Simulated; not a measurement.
# Dielectric response of AgBr (001) films, part 3 of 5

Aim: the electronic and static ε of rocksalt AgBr (001) from films of several thicknesses in a field.

Plane-wave DFT, PBE, built-in PAW (set soft_1); PAW set soft_1 (the session's first sound run).

So far. Step 8 (Relaxing in the field, 6 atoms, field -0.05 V/Å): The dipole is -0.0397 e·Å, and the gap on the mesh 0.849 eV. Step 9 (Response with the atoms relaxed, 6 atoms, units 3): The induced dipole is that of a conductor 8.63 Å thick.

### Step 10. Relaxing the film, 10 atoms, units 5

This step: plane-wave DFT, PBE, built-in PAW (set soft_1); PAW set soft_1.

System of this step: AgBr (001), 5 units. The cell holds 10 atoms: 5 Ag and 5 Br. Its edges and angles: a = 4.080 Å, b = 4.080 Å, c = 29.540 Å, α = 90.0°, β = 90.0°, γ = 90.0°. It derives from AgBr (rocksalt AgBr). Vacuum lies along c.

The next thickness, treated alike, so that differences show the interior and the faces cancel.

input.yaml

```yaml
crystal:
  lattice:
    - [4.08000613, 0.0, 0.0]
    - [0.0, 4.08000613, 0.0]
    - [0.0, 0.0, 29.54]
  atoms:
    - { symbol: Ag, position: [0.5, 0.5, 0.3046716317] }
    - { symbol: Br, position: [0.0, 0.0, 0.3046716317] }
    - { symbol: Ag, position: [0.0, 0.0, 0.4023358158] }
    - { symbol: Br, position: [0.5, 0.5, 0.4023358158] }
    - { symbol: Ag, position: [0.5, 0.5, 0.5] }
    - { symbol: Br, position: [0.0, 0.0, 0.5] }
    - { symbol: Ag, position: [0.0, 0.0, 0.5976641842] }
    - { symbol: Br, position: [0.5, 0.5, 0.5976641842] }
    - { symbol: Ag, position: [0.5, 0.5, 0.6953283683] }
    - { symbol: Br, position: [0.0, 0.0, 0.6953283683] }
kpoints:
  mp_grid: { grid: [6, 6, 1] }
hamiltonian:
  xc: pbe
  pseudopotentials: { kind: paw, paw: { folder: soft_1 } }
scf:
  occupations: { method: fixed }
  convergence: { dr2_threshold: 1.0e-09 }
efield:
  axis: 3
  dipole_correction: true
  ramp_position: 0.97
  ramp_width: 0.06
relax:
  f_tol: 0.003
  max_steps: 100
output:
  write_potential: true
  write_density: true
  volumetric_format: npy
```

Started as:

```
$ dft run input.yaml --threads 4 --pin off --max-ram 8192MiB --backend cpu --events-out ev --progress --plain --runs-dir out
```

Numbers of over 12 decimals in the logs are rounded to 6 here.

The program printed:

```text
[...]
Crystal: 10 atoms, lattice volume = 491.736 Å³
Basis set: ecut = 420 eV, 9611 PW (Γ), exchange–correlation on 60×60×400 points (8 copies of the dense FFT grid, shifted against one another)
Bands: 78, of which v1, the nominal top of the filled ones, is band 65 counted from 1 (64 counted from 0)
Symmetry: 8 space group operations
k-points: 10 of 36
[...]
- { symbol: Br, position: [0, 0.0, 0.296416] }
    - { symbol: Ag, position: [0, 0.0, 0.397007] }
    - { symbol: Br, position: [0.5, 0.5, 0.400471] }
    - { symbol: Ag, position: [0.5, 0.5, 0.500000] }
    - { symbol: Br, position: [0, 0.0, 0.500000] }
    - { symbol: Ag, position: [0, 0.0, 0.602993] }
    - { symbol: Br, position: [0.5, 0.5, 0.599529] }
    - { symbol: Ag, position: [0.5, 0.5, 0.696469] }
    - { symbol: Br, position: [0, 0.0, 0.703584] }
[key lines of the parts left out:]
SCF converged after 6 iterations
Free energy (F): -51871.992134 eV
Fermi energy:    1.145143 eV
Dipole field:    D = -0.000000 V/Å  (p = -0.000001 e·Å, saw-weighted, corrected)
Work function:   Φ+ = 5.3683 eV   Φ− = 5.3683 eV
```

Run time: 34 s. Hardware: 4 threads of Arm Neoverse V2, shared host; peak memory 1.1 GiB.

Relaxation path:

| step | energy less that of the first step (eV) | largest force component (eV/Å) |
| --- | --- | --- |
| 1 | 0.0000 | 0.2590 |
| 2 | -0.0552 | 0.0523 |
| 3 | -0.0591 | 0.0170 |
| 4 | -0.0593 | 0.0073 |
| 5 | -0.0594 | 0.0007 |

The run keeps the 8 symmetry operations that it works with, so distortions that break them were not tested.

The atoms that moved most (Å):

| atom | dx | dy | dz | length |
| --- | --- | --- | --- | --- |
| Br2 | 0.000 | 0.000 | -0.244 | 0.244 |
| Br10 | 0.000 | 0.000 | 0.244 | 0.244 |
| Ag7 | 0.000 | 0.000 | 0.157 | 0.157 |
| Ag3 | 0.000 | 0.000 | -0.157 | 0.157 |
| Br4 | 0.000 | 0.000 | -0.055 | 0.055 |
| Br8 | 0.000 | 0.000 | 0.055 | 0.055 |
| Ag9 | 0.000 | 0.000 | 0.034 | 0.034 |
| Ag1 | 0.000 | 0.000 | -0.034 | 0.034 |

The relaxation took 5 steps and lowered the energy by 0.059 eV; the largest force on the free atoms ends at 6.5e-4 eV/Å.

The gap is 0.74 eV, with the valence edge 5.37 eV and the conduction edge 4.63 eV under the upper vacuum level.

### Step 11. Single point on the relaxed film, 10 atoms, units 5

The next thickness, treated alike, so that differences show the interior and the faces cancel.

input.yaml, the sections that differ from step 10:

```yaml
crystal:
  lattice:
    - [4.08000613, 0.0, 0.0]
    - [0.0, 4.08000613, 0.0]
    - [0.0, 0.0, 29.54]
  atoms:
    - { symbol: Ag, position: [0.5, 0.5, 0.3035314398] }
    - { symbol: Br, position: [0.0, 0.0, 0.2964160017] }
    - { symbol: Ag, position: [0.0, 0.0, 0.3970069719] }
    - { symbol: Br, position: [0.5, 0.5, 0.4004712888] }
    - { symbol: Ag, position: [0.5, 0.5, 0.5000000027] }
    - { symbol: Br, position: [0.0, 0.0, 0.4999999964] }
    - { symbol: Ag, position: [0.0, 0.0, 0.6029930374] }
    - { symbol: Br, position: [0.5, 0.5, 0.5995287043] }
    - { symbol: Ag, position: [0.5, 0.5, 0.6964685654] }
    - { symbol: Br, position: [0.0, 0.0, 0.7035839917] }
output:
  eigenvalues: true
  write_potential: true
  write_density: true
  volumetric_format: npy
  elf: true
# kpoints, hamiltonian, scf, efield: as in step 10
# relax: removed
```

The program printed:

```text
[...]
Crystal: 10 atoms, lattice volume = 491.736 Å³
Basis set: ecut = 420 eV, 9611 PW (Γ)
Bands: 78, of which v1, the nominal top of the filled ones, is band 65 counted from 1 (64 counted from 0)
Symmetry: 8 space group operations
k-points: 10 of 36
[...]
k-point 0: bands = [... 61 lower, -0.6445, -0.6445, -0.3543, -0.3256, 1.8846, 2.4265, 2.8814, 3.4940, ... 9 higher]
  k-point 1: bands = [... 61 lower, -0.1220, -0.0874, 0.0256, 0.2480, 2.7833, 3.1089, 3.5239, 3.9748, ... 9 higher]
  k-point 2: bands = [... 61 lower, 0.5641, 0.6666, 0.7036, 0.7763, 4.3371, 4.3674, 4.6769, 4.9920, ... 9 higher]
  k-point 9: bands = [... 61 lower, -0.8263, -0.5696, -0.5048, -0.4272, 2.7171, 3.0601, 3.0683, 3.9111, ... 9 higher]
[key lines of the parts left out:]
SCF converged after 11 iterations
Free energy (F): -51871.992193 eV
Fermi energy:    1.145210 eV
Dipole field:    D = -0.000000 V/Å  (p = -0.000001 e·Å, saw-weighted, corrected)
Work function:   Φ+ = 5.3683 eV   Φ− = 5.3682 eV
```

Elapsed: 13 s, on 4 threads; peak memory 1.2 GiB.

The gap is 0.74 eV, with the valence edge 5.37 eV and the conduction edge 4.63 eV under the upper vacuum level.

### Step 12. Single point, 10 atoms, units 5, field 0.1 V/Å

Changes to input.yaml since step 11:

```diff
@@ -23,3 +23,3 @@
   occupations: { method: fixed }
-  convergence: { dr2_threshold: 1.0e-09 }
+  convergence: { dr2_threshold: 1.0e-10 }
 efield:
@@ -29,4 +29,4 @@
   ramp_width: 0.06
+  amplitude: 0.1
 output:
-  eigenvalues: true
   write_potential: true
@@ -34,2 +34 @@
   volumetric_format: npy
-  elf: true
```

The program printed:

```text
[...]
Crystal: 10 atoms, lattice volume = 491.736 Å³
Basis set: ecut = 420 eV, 9611 PW (Γ)
Bands: 78, of which v1, the nominal top of the filled ones, is band 65 counted from 1 (64 counted from 0)
Symmetry: 8 space group operations
k-points: 10 of 36
[...]
k-point 0: bands = [... 61 lower, -0.5831, -0.5831, -0.4130, -0.2659, 1.8724, 2.4317, 2.8793, 3.4921, ... 9 higher]
  k-point 1: bands = [... 61 lower, -0.1281, -0.0394, 0.0242, 0.2610, 2.7633, 3.1197, 3.5215, 3.9760, ... 9 higher]
  k-point 2: bands = [... 61 lower, 0.5736, 0.6236, 0.7518, 0.7973, 4.2686, 4.4220, 4.6716, 4.9784, ... 9 higher]
  k-point 9: bands = [... 61 lower, -0.8283, -0.5938, -0.4959, -0.3986, 2.6961, 3.0647, 3.0762, 3.9140, ... 9 higher]
[key lines of the parts left out:]
SCF converged after 13 iterations
Free energy (F): -51871.997840 eV
Fermi energy:    1.162068 eV
Dipole field:    D = 0.041559 V/Å  (p = 0.112938 e·Å, saw-weighted, corrected)
```

It took 14 s on 4 threads; peak memory 1.1 GiB.

The dipole is 0.113 e·Å, and the gap on the mesh 0.710 eV.

### Step 13. Single point, 10 atoms, units 5, field -0.1 V/Å

Changes to input.yaml since step 12:

```diff
@@ -29,3 +29,3 @@
   ramp_width: 0.06
-  amplitude: 0.1
+  amplitude: -0.1
 output:
```

The program printed:

```text
[...]
Crystal: 10 atoms, lattice volume = 491.736 Å³
Basis set: ecut = 420 eV, 9611 PW (Γ)
Bands: 78, of which v1, the nominal top of the filled ones, is band 65 counted from 1 (64 counted from 0)
Symmetry: 8 space group operations
k-points: 10 of 36
[...]
k-point 0: bands = [... 61 lower, -0.5831, -0.5831, -0.4130, -0.2659, 1.8724, 2.4317, 2.8793, 3.4921, ... 9 higher]
  k-point 1: bands = [... 61 lower, -0.1281, -0.0394, 0.0242, 0.2610, 2.7633, 3.1197, 3.5215, 3.9760, ... 9 higher]
  k-point 2: bands = [... 61 lower, 0.5736, 0.6236, 0.7518, 0.7973, 4.2686, 4.4220, 4.6716, 4.9784, ... 9 higher]
  k-point 9: bands = [... 61 lower, -0.8283, -0.5938, -0.4959, -0.3986, 2.6961, 3.0647, 3.0762, 3.9140, ... 9 higher]
[key lines of the parts left out:]
SCF converged after 13 iterations
Free energy (F): -51871.997840 eV
Fermi energy:    1.162069 eV
Dipole field:    D = -0.041559 V/Å  (p = -0.112938 e·Å, saw-weighted, corrected)
```

It took 13 s on 4 threads; peak memory 1.1 GiB.

The dipole is -0.113 e·Å, and the gap on the mesh 0.710 eV.

### Step 14. Response with the atoms held, 10 atoms, units 5

This step: plane-wave DFT, PBE, built-in PAW (set soft_1); response to a field along the normal, atoms held; PAW set soft_1.

Local field over the applied field, running mean. From the potentials at -0.1 and 0.1 V/Å; running mean over 2.885 Å, taken twice. Local field over applied field against z:

z (Å), local field over applied field and a bar from the least value:
```
      4.0      0.996 ##############################
      4.5      0.990 ##############################
      5.0      0.973 #############################
      5.5      0.937 ############################
      6.0      0.875 ##########################
      6.5      0.787 ######################
      7.0      0.676 ##################
      7.5      0.553 ##############
      8.0      0.432 #########
      8.5      0.331 ######
      9.0      0.255 ###
      9.5      0.207 #
     10.0      0.182 
     10.5      0.173 
     11.0      0.171 
     11.5      0.172 
     12.0      0.173 
     12.5      0.175 
     13.0      0.175 
     13.5      0.175 
     14.0      0.175 
     14.5      0.175 
     15.0      0.175 
     15.5      0.175 
     16.0      0.175 
     16.5      0.175 
     17.0      0.175 
     17.5      0.174 
     18.0      0.172 
     18.5      0.171 
     19.0      0.172 
     19.5      0.181 
     20.0      0.204 #
     20.5      0.250 ###
     21.0      0.323 ######
     21.5      0.423 #########
     22.0      0.543 ##############
     22.5      0.667 ##################
     23.0      0.779 ######################
     23.5      0.869 #########################
     24.0      0.933 ############################
     24.5      0.971 #############################
     25.0      0.989 ##############################
```

The induced dipole is that of a conductor 12.28 Å thick.

### Step 15. Field on, atoms free, 10 atoms, units 5, field 0.05 V/Å

This step: plane-wave DFT, PBE, built-in PAW (set soft_1); PAW set soft_1.

The same pair of relaxations in the field for this thickness.

Changes to input.yaml since step 13:

```diff
@@ -29,3 +29,6 @@
   ramp_width: 0.06
-  amplitude: -0.1
+  amplitude: 0.05
+relax:
+  f_tol: 0.0006
+  max_steps: 70
 output:
```

The program printed:

```text
[...]
Crystal: 10 atoms, lattice volume = 491.736 Å³
Basis set: ecut = 420 eV, 9611 PW (Γ), exchange–correlation on 60×60×400 points (8 copies of the dense FFT grid, shifted against one another)
Bands: 78, of which v1, the nominal top of the filled ones, is band 65 counted from 1 (64 counted from 0)
Symmetry: 8 space group operations
k-points: 10 of 36
[...]
- { symbol: Br, position: [0, 0.0, 0.296278] }
    - { symbol: Ag, position: [0, 0.0, 0.397197] }
    - { symbol: Br, position: [0.5, 0.5, 0.400375] }
    - { symbol: Ag, position: [0.5, 0.5, 0.500093] }
    - { symbol: Br, position: [0, 0.0, 0.499855] }
    - { symbol: Ag, position: [0, 0.0, 0.603149] }
    - { symbol: Br, position: [0.5, 0.5, 0.599444] }
    - { symbol: Ag, position: [0.5, 0.5, 0.696576] }
    - { symbol: Br, position: [0, 0.0, 0.703442] }
[key lines of the parts left out:]
SCF converged after 6 iterations
Free energy (F): -51871.993772 eV
Fermi energy:    1.144743 eV
Dipole field:    D = 0.024102 V/Å  (p = 0.065498 e·Å, saw-weighted, corrected)
```

Run time: 34 s. Hardware: 4 threads; peak memory 1.1 GiB.

Relaxation path:

| step | energy less that of the first step (eV) | largest force component (eV/Å) |
| --- | --- | --- |
| 1 | 0.0000 | 0.0140 |
| 2 | -0.0002 | 0.0050 |
| 3 | -0.0002 | 0.0011 |
| 4 | -0.0002 | 0.0005 |
| 5 | -0.0002 | 0.0003 |

The run keeps the 8 symmetry operations that it works with, so distortions that break them were not tested.

Final coordinates:

```xyz
10
Lattice="4.0800 0.0000 0.0000 0.0000 4.0800 0.0000 0.0000 0.0000 29.5400" Properties=species:S:1:pos:R:3
Ag    2.0400    2.0400    8.9681
Br    0.0000    0.0000    8.7520
Ag    0.0000    0.0000   11.7332
Br    2.0400    2.0400   11.8271
Ag    2.0400    2.0400   14.7727
Br    0.0000    0.0000   14.7657
Ag    0.0000    0.0000   17.8170
Br    2.0400    2.0400   17.7076
Ag    2.0400    2.0400   20.5768
Br    0.0000    0.0000   20.7797
```

The relaxation took 5 steps and lowered the energy by 2.3e-4 eV; the largest force on the free atoms ends at 2.8e-4 eV/Å.

The dipole is 0.0655 e·Å, and the gap on the mesh 0.740 eV.

### Step 16. Relaxing in the field, 10 atoms, units 5, field -0.05 V/Å

The opposite sign, again from the field-free geometry; the difference of the two cancels what relaxes without a field.

Changes to input.yaml since step 15:

```diff
@@ -29,3 +29,3 @@
   ramp_width: 0.06
-  amplitude: 0.05
+  amplitude: -0.05
 relax:
```

The program printed:

```text
[...]
Crystal: 10 atoms, lattice volume = 491.736 Å³
Basis set: ecut = 420 eV, 9611 PW (Γ), exchange–correlation on 60×60×400 points (8 copies of the dense FFT grid, shifted against one another)
Bands: 78, of which v1, the nominal top of the filled ones, is band 65 counted from 1 (64 counted from 0)
Symmetry: 8 space group operations
k-points: 10 of 36
[...]
- { symbol: Br, position: [0, 0.0, 0.296558] }
    - { symbol: Ag, position: [0, 0.0, 0.396851] }
    - { symbol: Br, position: [0.5, 0.5, 0.400556] }
    - { symbol: Ag, position: [0.5, 0.5, 0.499907] }
    - { symbol: Br, position: [0, 0.0, 0.500145] }
    - { symbol: Ag, position: [0, 0.0, 0.602803] }
    - { symbol: Br, position: [0.5, 0.5, 0.599625] }
    - { symbol: Ag, position: [0.5, 0.5, 0.696408] }
    - { symbol: Br, position: [0, 0.0, 0.703722] }
[key lines of the parts left out:]
SCF converged after 6 iterations
Free energy (F): -51871.993772 eV
Fermi energy:    1.144743 eV
Dipole field:    D = -0.024102 V/Å  (p = -0.065498 e·Å, saw-weighted, corrected)
```

Run time: 34 s. Hardware: 4 threads; peak memory 1.1 GiB; 2.2 min of CPU time.

Step by step:

| step | energy less that of the first step (eV) | largest force component (eV/Å) |
| --- | --- | --- |
| 1 | 0.0000 | 0.0140 |
| 2 | -0.0002 | 0.0050 |
| 3 | -0.0002 | 0.0011 |
| 4 | -0.0002 | 0.0005 |
| 5 | -0.0002 | 0.0003 |

Forces are held to the 8 operations that the run works with; a distortion that breaks them can't arise in this run.

Final coordinates:

```cif
data_structure
_symmetry_space_group_name_H-M 'P 1'
_symmetry_Int_Tables_number 1
_cell_length_a 4.0800
_cell_length_b 4.0800
_cell_length_c 29.5400
_cell_angle_alpha 90.000
_cell_angle_beta 90.000
_cell_angle_gamma 90.000
_cell_volume 491.74
loop_
_atom_site_label
_atom_site_type_symbol
_atom_site_fract_x
_atom_site_fract_y
_atom_site_fract_z
_atom_site_occupancy
Ag1 Ag 0.50000 0.50000 0.30342 1
Br2 Br 0.00000 0.00000 0.29656 1
Ag3 Ag 0.00000 0.00000 0.39685 1
Br4 Br 0.50000 0.50000 0.40056 1
Ag5 Ag 0.50000 0.50000 0.49991 1
Br6 Br 0.00000 0.00000 0.50014 1
Ag7 Ag 0.00000 0.00000 0.60280 1
Br8 Br 0.50000 0.50000 0.59963 1
Ag9 Ag 0.50000 0.50000 0.69641 1
Br10 Br 0.00000 0.00000 0.70372 1
```

The relaxation took 5 steps and lowered the energy by 2.3e-4 eV; the largest force on the free atoms ends at 2.8e-4 eV/Å.

The dipole is -0.0655 e·Å, and the gap on the mesh 0.740 eV.

### Step 17. Response with the atoms relaxed, 10 atoms, units 5

This step: plane-wave DFT, PBE, built-in PAW (set soft_1); response to a field along the normal, atoms relaxed; PAW set soft_1.

Local field over the applied field, running mean. From the potentials at -0.05 and 0.05 V/Å; running mean over 2.885 Å, taken twice. The local field over applied field by z:

z (Å), local field over applied field and a bar from the least value:
```
        4      0.996 ##############################
        5      0.955 #############################
        6      0.807 #########################
        7      0.648 #####################
        8      0.425 ###############
        9      0.254 ##########
       10      0.035 ####
       11     -0.066 #
       12     -0.092 #
       13      0.032 ####
       14      0.096 ######
       15      0.166 ########
       16      0.052 ####
       17     -0.001 ###
       18     -0.114 
       19      0.001 ###
       20      0.090 ######
       21      0.363 #############
       22      0.506 #################
       23      0.747 #######################
       24      0.877 ###########################
       25      0.985 ##############################
```

The induced dipole is that of a conductor 14.24 Å thick.

[end of part 3 of 5]

[Logs are printed without paths, hosts, clocks, repeated set-up lines and the standing remarks that a program may print on its own settings, such as how far it seeks lower states.]

[Hosts, paths, dates, database ids (printed as entryN), source tags and the programs' standing remarks are cut or masked in the printed files.]

[Maps of the electrostatic potential energy from the program leave out the sawtooth potential of an applied field or a dipole correction, so their vacuum need not be flat; planar profiles and work functions include it.]
